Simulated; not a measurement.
## Lattice dynamics of GeN (built on the sites of a database entry of GeP)

Task: relax GeN (built on the sites of a database entry of GeP), then find its harmonic phonons.

Main program and level: unnamed code; DFT PBEsol, scalar-relativistic, plane waves, PAW.

This is a report of a sequence of runs, with most program output left out.

The structure was built from a prototype and need not be the compound's stable phase.

## (1) Starting point

It takes space group F-43m (No. 216, cubic). The conventional cell has a = 5.218 Å, b = 5.218 Å, c = 5.218 Å, α = 90.00°, β = 90.00°, γ = 90.00°. Nearest to Ge lie 4 N at 2.26 Å. N has 4 Ge at 2.26 Å nearest. Farther neighbours and most contacts between anions are not listed.

As a file:

```
Ge N
1.0
     0.00000    2.60924    2.60924
     2.60924    0.00000    2.60924
     2.60924    2.60924    0.00000
Ge N
1 1
Cartesian
  0.0000 0.0000 0.0000
  3.9139 3.9139 3.9139
```

## (2) Rough relaxation

A rough relaxation comes first, because large forces or stress need no tight tolerances yet.

The input, input.yaml:

```yaml
crystal:
  lattice:
    - [0.0, 2.60924, 2.60924]
    - [2.60924, 0.0, 2.60924]
    - [2.60924, 2.60924, 0.0]
  atoms:
    - { symbol: Ge, position: [0.0, 0.0, 0.0] }
    - { symbol: "N", position: [0.75, 0.75, 0.75] }
kpoints:
  mp_grid: { grid: [6, 6, 6] }
hamiltonian:
  xc: pbesol
scf:
  occupations: { method: gaussian, width: 0.1 }
output:
  forces: true
  stress: true
  eigenvalues: true
relax:
  adjacent_minimum: "off"
  f_tol: 0.05
  max_steps: 80
  cell: { stress_tol: 0.5 }
```

Command:

```sh
$ dft run input.yaml --threads 4 --pin off --max-ram 7168MiB --backend cpu --events-out ev --progress --plain --runs-dir out
```

It took 1.9 s on 4 threads of Arm Neoverse V1, shared host; peak memory 0.31 GiB.

This run has no spin polarisation although its electron count is odd.

Relaxation path:

```
step  energy less that of the first step (eV)  largest force component (eV/Å)  pressure (GPa)  volume (Å³)
   1                                   0.0000                          0.0000          -18.09        35.53
   2                                  -0.4680                          0.0000          -10.24        30.58
   3                                  -0.6289                          0.0000           -0.54        26.12
   4                                  -0.6294                          0.0000            0.46        25.91
  5*                                  -0.6235                          0.0000            0.10        25.91
```

Relaxation steps marked * repeat the geometry before them on a plane-wave basis chosen anew for their cell, so energy and pressure can jump there.

The run keeps the 24 symmetry operations that it works with, so distortions that break them were not tested.

```
conventional cell, symmetrised  before  after   change
                         a (Å)   5.218  4.697  -10.0 %
                         b (Å)   5.218  4.697  -10.0 %
                         c (Å)   5.218  4.697  -10.0 %
              volume (Å³/atom)   17.76  12.95  -27.1 %
```

The relaxed structure:

```
Ge N
1.0
     0.00000    2.34848    2.34848
     2.34848    0.00000    2.34848
     2.34848    2.34848    0.00000
Ge N
1 1
Direct
  0.00000 0.00000 0.00000
  0.75000 0.75000 0.75000
```

This step gave:

- pressure: 0.1021 GPa
- volume per atom: 12.95 Å³
- gap on the k-mesh: 0 eV

In this step the volume went from 17.76 to 12.95 Å³/atom.

## (3) Relaxation

The cell and atoms are relaxed, since residual forces and stress would shift the frequencies.

The input, input.yaml:

```yaml
crystal:
  lattice:
    - [0.0, 2.3484810873, 2.3484810873]
    - [2.3484810873, 0.0, 2.3484810873]
    - [2.3484810873, 2.3484810873, 0.0]
  atoms:
    - { symbol: Ge, position: [0.0, 0.0, 0.0] }
    - { symbol: "N", position: [0.75, 0.75, 0.75] }
kpoints:
  mp_grid: { grid: [14, 14, 14] }
hamiltonian:
  xc: pbesol
scf:
  occupations: { method: gaussian, width: 0.1 }
output:
  forces: true
  stress: true
  eigenvalues: true
  write_density: true
  write_potential: true
  elf: true
  volumetric_format: npy
relax:
  adjacent_minimum: "off"
  f_tol: 0.005
  max_steps: 80
  cell: { stress_tol: 0.05 }
```

Wall time 6.9 s (4 threads); peak memory 0.37 GiB; 25 s of CPU time.

The steps of the relaxation:

```
step  energy less that of the first step (eV)  largest force component (eV/Å)  pressure (GPa)  volume (Å³)
   1                                   0.0000                          0.0000            1.36        25.91
   2                                  -0.0006                          0.0000            0.62        26.07
   3                                  -0.0006                          0.0000            0.02        26.20
  4*                                  -0.0013                          0.0000            0.05        26.20
   5                                  -0.0012                          0.0000            0.00        26.21
  6*                                  -0.0013                          0.0000            0.00        26.21
```

Relaxation steps marked * repeat the geometry before them on a plane-wave basis chosen anew for their cell, so energy and pressure can jump there.

Forces are held to the 24 operations that the run works with; a distortion that breaks them can't arise in this run.

```
conventional cell, symmetrised  before  after  change
                         a (Å)   4.697  4.715  +0.4 %
                         b (Å)   4.697  4.715  +0.4 %
                         c (Å)   4.697  4.715  +0.4 %
              volume (Å³/atom)   12.95  13.11  +1.2 %
```

Final coordinates:

```cif
data_structure
_symmetry_space_group_name_H-M 'P 1'
_symmetry_Int_Tables_number 1
_cell_length_a 3.3343
_cell_length_b 3.3343
_cell_length_c 3.3343
_cell_angle_alpha 60.000
_cell_angle_beta 60.000
_cell_angle_gamma 60.000
_cell_volume 26.21
loop_
_atom_site_label
_atom_site_type_symbol
_atom_site_fract_x
_atom_site_fract_y
_atom_site_fract_z
_atom_site_occupancy
Ge1 Ge 0.00000 0.00000 0.00000 1
N2 N 0.75000 0.75000 0.75000 1
```

Numbers from this step:

```
pressure        : 0.002372 GPa
volume per atom : 13.11 Å³
```

Valence density in the ac plane of a cell with a along [110], b along [-110] and c along [001] of the cube at fractional y = 0.000, with atoms of Ge and N within 0.2 Å of it. It is the smooth field of the valence electrons, not physical close to the nuclei.

Ten steps, logarithmic in the rise over the least value, from '0' (0 e/Å³) to '9' (39 e/Å³), each cell a mean:
```
8520000258731000137
4210000124310000013
1100000011100000001
0000000000000000000
0000000000000000000
0000000000000000000
0000110000000010000
0001221000001222100
0013443100002343200
0123443210012454210
2123443212212444212
6422222246522222225
9621111269841111148
```
Columns run along a (6.7 Å), rows up along c (4.7 Å), edges of the conventional cell, whose origin can differ from the input's. Atoms in or near the plane, at fractional coordinates: Ge at (0.50, 0.00), Ge at (0.00, 0.00), N at (0.75, 0.25), N at (0.25, 0.25).

Electrostatic potential energy in the ac plane of a cell with a along [110], b along [-110] and c along [001] of the cube at fractional y = 0.000, with atoms of Ge and N within 0.2 Å of it. With pseudopotentials it is smooth inside the atoms' cores, unlike the true potential.

Ten even steps from '_' (-44 eV) to '@' (14 eV), each cell a mean:
```
..--**%%@@@@%%++--..::==##@@@@@@##==::
==++##@@@@@@@@##++====**%%@@@@@@%%**==
##%%@@@@@@@@@@@@%%####%%@@@@@@@@@@%%##
@@@@@@@@@@@@@@@@@@@@@@@@@@@@@@@@@@@@@@
@@@@@@@@@@@@@@@@@@@@@@@@@@@@@@@@@@@@@@
@@@@@@@@@@@@@@@@@@@@@@@@@@@@@@@@@@@@@@
@@@@@@@@@@@@@@@@@@@@@@@@@@@@@@@@@@@@@@
@@@@@@@@####@@@@@@@@@@@@@@%%##%%@@@@@@
@@@@@@**....**@@@@@@@@@@%%--..--%%@@@@
%%@@%%--____--%%@@%%%%@@**____..##@@%%
++##%%++....++%%##++**####--..--####**
--==**%%####%%**==----++%%%%##%%%%++--
..::++%%@@@@%%++::..::==##@@@@@@##==..
```
Columns run along a (6.7 Å; values clipped at the 3rd and 97th percentile), rows up along c (4.7 Å), edges of the conventional cell, whose origin can differ from the input's. Atoms in or near the plane, at fractional coordinates: Ge at (0.50, 0.00), Ge at (0.00, 0.00), N at (0.75, 0.25), N at (0.25, 0.25).

ELF in the ac plane of a cell with a along [110], b along [-110] and c along [001] of the cube at fractional y = 0.000, with atoms of Ge and N within 0.2 Å of it. It is the smooth field of the valence electrons, not physical close to the nuclei.

Ten even steps from '0' (0.02) to '9' (0.80), each cell a mean:
```
0133223310033223330
2343113432343212343
3332112333332111233
2111111112211111112
0001111000000111000
0001111000000121000
0013443100002444200
0137887300025898520
1269889621148878841
3479449733359737953
3479889743359979953
1258998521146898641
0134554310024555420
```
Columns run along a (6.7 Å), rows up along c (4.7 Å), edges of the conventional cell, whose origin can differ from the input's. Atoms in or near the plane, at fractional coordinates: Ge at (0.50, 0.00), Ge at (0.00, 0.00), N at (0.75, 0.25), N at (0.25, 0.25).

In this step the volume went from 12.95 to 13.11 Å³/atom.

## (4) Tight relaxation

Phonons need a cell at rest on their own settings, so the relaxation is repeated with tight tolerances on forces and stress on the k mesh and occupations of the first response run.

The input, input.yaml:

```yaml
crystal:
  lattice:
    - [0.0, 2.357731331, 2.357731331]
    - [2.357731331, 0.0, 2.357731331]
    - [2.357731331, 2.357731331, 0.0]
  atoms:
    - { symbol: Ge, position: [0.0, 0.0, 0.0] }
    - { symbol: "N", position: [0.75, 0.75, 0.75] }
kpoints:
  mp_grid: { grid: [16, 16, 16] }
hamiltonian:
  xc: pbesol
scf:
  occupations: { method: methfessel_paxton, width: 0.15 }
output:
  forces: true
  stress: true
  eigenvalues: true
relax:
  adjacent_minimum: "off"
  f_tol: 0.001
  max_steps: 60
  cell: { stress_tol: 0.01 }
```

It took 8.2 s on 4 threads; peak memory 0.39 GiB; 30 s of CPU time.

Step by step:

```
step  energy less that of the first step (eV)  largest force component (eV/Å)  pressure (GPa)  volume (Å³)
   1                                   0.0000                          0.0000            0.72        26.21
   2                                  -0.0001                          0.0000            0.37        26.30
   3                                   0.0000                          0.0000            0.00        26.39
  4*                                  -0.0004                          0.0000            0.03        26.39
   5                                  -0.0004                          0.0000            0.00        26.40
  6*                                  -0.0004                          0.0000            0.00        26.40
```

Relaxation steps marked * repeat the geometry before them on a plane-wave basis chosen anew for their cell, so energy and pressure can jump there.

The run keeps the 24 symmetry operations that it works with, so distortions that break them were not tested.

```
conventional cell, symmetrised  before  after  change
                         a (Å)   4.715  4.727  +0.2 %
                         b (Å)   4.715  4.727  +0.2 %
                         c (Å)   4.715  4.727  +0.2 %
              volume (Å³/atom)   13.11  13.20  +0.7 %
```

Final coordinates:

```
Ge N
1.0
     0.00000    2.36336    2.36336
     2.36336    0.00000    2.36336
     2.36336    2.36336    0.00000
Ge N
1 1
Cartesian
  0.0000 0.0000 0.0000
  3.5450 3.5450 3.5450
```

This step gave:

```yaml
pressure: 8.96e-4 GPa
volume_per_atom: 13.20 Å³
```

The forces vanish by symmetry and the pressure is 0.001 GPa, within the tolerances set. The cell now holds 13.20 Å³/atom.

## (5) Zone-centre response

The zone centre comes first: it holds the modes that light can see, as far as symmetry allows. No field response is asked, since the mesh shows no gap.

input.yaml, the sections that differ from step 4:

```yaml
crystal:
  lattice:
    - [0.0, 2.3633615589, 2.3633615589]
    - [2.3633615589, 0.0, 2.3633615589]
    - [2.3633615589, 2.3633615589, 0.0]
  atoms:
    - { symbol: Ge, position: [0.0, 0.0, 0.0] }
    - { symbol: "N", position: [0.75, 0.75, 0.75] }
output:
  eigenvalues: true
phonons:
  method: dfpt
# kpoints, hamiltonian, scf: as in step 4
# relax: removed
```

The job ended after 11 s (4 threads; peak memory 0.66 GiB; 42 s of CPU time).

Numbers from this step:

```yaml
sum_rule_residual_before_enforcement: 6.46e-6 eV/Å²
point_group: -43m
highest_optical_mode_at_the_zone_centre_no_lo_to_term: 339.8 cm⁻¹
lowest_optical_zone_centre_mode: 339.8 cm⁻¹
```

Patterns of degenerate modes are one choice out of their space. The modes at Γ (shares of kinetic energy by element, %):

```
mode  frequency (cm⁻¹)  symmetry  Ge %  N %
   1               0.0  acoustic    84   16
   2               0.0  acoustic    84   16
   3               0.0  acoustic    84   16
   4             339.8        T2    16   84
   5             339.8        T2    16   84
   6             339.8        T2    16   84
```

Displacements in mode 4 (339.8 cm⁻¹), the largest set to 1:
```
Ge1  0.00 -0.19  0.00
N2   0.00  1.00  0.00
```

Before it was imposed, the acoustic sum rule was missed by 6.5e-6 eV/Å². Small misses are needed for a sound result but don't prove that mesh and cutoff are converged. The lowest optical mode is real, 340 cm⁻¹.

## (6) The dispersion

Stability and thermal properties need the whole zone. Linear response on a 4×4×4 q mesh gives force constants as far as a supercell of that size would.

input.yaml: that of step 5 with these lines changed.

```diff
@@ -18 +18,8 @@
   method: dfpt
+  qmesh: [4, 4, 4]
+  temperatures: { t_max: 1000, t_step: 50 }
+  qpath:
+    path:
+      - [[0.0, 0.0, 0.0], [-0.5, -0.5, 0.0], [-0.375, -0.375, 0.25]]
+      - [[-0.375, 0.0, 0.375], [0.0, 0.0, 0.0], [0.0, 0.0, 0.5], [-0.5, -0.25, 0.25], [-0.5, -0.5, 0.0]]
+    npoints: 10
```

The job ended after 5.2 min (4 threads; peak memory 3.7 GiB).

This step gave:

* sum-rule residual before enforcement: 6.82e-6 eV/Å²
* lowest frequency on the path: -389.8 cm⁻¹
* highest frequency on the path or at a solved wavevector: 367.3 cm⁻¹
* lowest mode on the q mesh (acoustic modes at Γ apart): -388.4 cm⁻¹

Frequencies (cm⁻¹) solved at each irreducible wavevector; negative means imaginary. Frequencies by wavevector, by row:

```
q in reciprocal lattice units  star  mode 1  mode 2  mode 3  mode 4  mode 5  mode 6
                        0 0 0     1       0       0       0   339.8   339.8   339.8
                     0 0 0.25     8    -231    36.1    36.1   209.7     363     363
                     0 0 -0.5     4  -388.4    53.3    53.3     205   352.7   352.7
                  0 0.25 0.25     6    -135   -80.8   -80.8   146.8   321.3   321.3
                  0 0.25 -0.5    24  -323.2  -155.9   -54.4   199.4     259   292.2
                 0 0.25 -0.25    12  -345.6  -187.3     -62   203.4   235.4   343.7
                  0 -0.5 -0.5     3    -131   110.4   110.4     178   285.4   285.4
              0.25 -0.5 -0.25     6  -381.1  -196.8  -123.5   227.4   228.7   235.8
```

Interpolated from a 4×4×4 q mesh. The phonon branches at the labelled points (cm⁻¹):

```
    point  branch 1  branch 2  branch 3  branch 4  branch 5  branch 6
        Γ         0         0         0       340       340       340
  halfway      -135       -81       -81       147       321       321
        X      -131       110       110       178       285       285
  halfway      -225       -67        87       202       261       279
        U      -350      -170       -43       220       228       279
jump to K      -350      -170       -43       220       228       279
  halfway      -236      -141       -32       197       280       367
        Γ         0         0         0       340       340       340
  halfway      -231        36        36       210       363       363
        L      -388        53        53       205       353       353
  halfway      -374      -171       -85       209       252       302
        W      -381      -197      -124       227       229       236
  halfway      -279      -123        32       212       252       261
        X      -131       110       110       178       285       285
```

Tetrahedra on a 24×24×24 mesh, mean over bins of 10 cm-1. Interpolated from a 4×4×4 q mesh. Phonon density of states against wavenumber; read off at these points:

wavenumber (cm⁻¹), phonon density of states (1/cm⁻¹/cell) and a bar:
```
     -395     0.0001 
     -375     0.0147 ##########
     -355     0.0065 ####
     -325     0.0042 ###
     -285     0.0031 ##
     -245     0.0025 ##
     -215     0.0022 ##
     -175     0.0093 ######
     -135     0.0068 #####
     -105     0.0104 #######
      -75     0.0169 ############
      -65     0.0156 ###########
      -25     0.0057 ####
        5     0.0039 ###
       45     0.0040 ###
       85     0.0009 #
      115     0.0000 
      155     0.0013 #
      195     0.0185 #############
      205     0.0436 ##############################
      225     0.0085 ######
      265     0.0147 ##########
      285     0.0189 #############
      305     0.0135 #########
      335     0.0130 #########
      345     0.0169 ############
      375     0.0000
```

The partial phonon density of states has structure finer than the step of the table below, so its rows give means over 25 cm⁻¹, whole bins alone (the curve runs from -401 to 390 cm⁻¹). Peaks (cm⁻¹: height): Ge -72.5: 0.0107, 22.0: 0.0046, 206.2: 0.0318; N -376.1: 0.0124, -192.0: 0.0068, -77.5: 0.00493, 280.8: 0.0122, 345.5: 0.0126.

Phonopy on the run's constants, 21x21x21 mesh, Gaussian sigma 5.7 cm-1. Interpolated from a 4×4×4 q mesh. Table of partial phonon density of states by wavenumber; means over each step; values in 1/cm⁻¹/cell:

```
wavenumber (cm⁻¹)       Ge        N
             -375   6.0e-5  0.00978
             -350   6.1e-5  0.00599
             -325   6.4e-5  0.00406
             -300   8.2e-5  0.00340
             -275   9.5e-5  0.00260
             -250   1.2e-4  0.00252
             -225   1.6e-4  0.00198
             -200  0.00233  0.00479
             -175  0.00385  0.00539
             -150  0.00368  0.00394
             -125  0.00443  0.00351
             -100  0.00682  0.00427
              -75   0.0101  0.00465
              -50  0.00929  0.00334
              -25  0.00465  0.00119
                0  0.00136   3.4e-4
               25  0.00422  0.00105
               50  0.00242   6.8e-4
               75   8.2e-4   3.2e-4
              100   4.3e-4   1.4e-4
              125   3.7e-5   5.3e-6
              150   9.7e-4   5.3e-5
              175  0.00487   3.2e-4
              200   0.0229  0.00194
              225   0.0114  0.00302
              250  0.00767  0.00647
              275  0.00648   0.0106
              300  0.00463   0.0100
              325  0.00316  0.00961
              350  0.00250   0.0108
              375   4.2e-4  0.00220
```

[end of part 1 of 2]

[Logs are printed without paths, hosts, clocks, repeated set-up lines and the standing remarks that a program may print on its own settings, such as how far it seeks lower states.]

[Hosts, paths, dates, database ids (printed as entryN), source tags and the programs' standing remarks are cut or masked in the printed files.]
